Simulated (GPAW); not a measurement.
Computed results, one entry a study. Some values are withheld and marked by numbers in brackets.

1T-VSSe monolayer in an electric field. The cell holds 3 atoms: 1 Se, 1 V and 1 S. Its edges and angles: a = 3.284 Å, b = 3.284 Å, c = 17.036 Å, α = 90.0°, β = 90.0°, γ = 120.0°. Vacuum lies along c. The calculation used GPAW, PAW setups; slab in vacuum (and 2 further levels or steps) in GPAW 26.7.0, with mode pw, cutoff 400 eV, PBE, k mesh (12, 12), fermi-dirac smearing, smearing width 0.05 eV, nbands 160, dipole on, probe 4.8 Å, vac 7 Å, collinear spin, starting moments 0 1 0 μB in one of its runs. The work function, upper and lower face is 5.464 and 4.974 eV. The dipole along the normal is -0.0252 e Å and the induced dipole per field is [1]. The out-of-plane polarisability per area, α/(ε0 A) is 5.18 Å. It took 10 runs, 37 min in all on 1 thread of Intel Xeon 6975P-C (Granite Rapids), shared host (the runs of this entry). The relaxation of atoms and cell ran in a fully periodic cell without the dipole layer, so the atoms of this polar layer felt a small spurious field. One magnetic start was tried; another order may lie lower. The layer's cell and atoms come from the relaxation; spin-orbit coupling and temperature are left out.

Fill in the bracketed values.

[1] induced dipole per field (1T-VSSe monolayer): 0.267 e Å per V/Å. The field induces 0.267 e Å per V/Å, a polarisable thickness α/(ε0 A) of 5.18 Å beside 3.04 Å between the outermost nuclei. A perfect conductor would give the distance between its two image planes; a dielectric of thickness t gives t(1 - 1/ε).

[Hosts, paths, dates, database ids (printed as entryN), source tags and the programs' standing remarks are cut or masked in the printed files.]
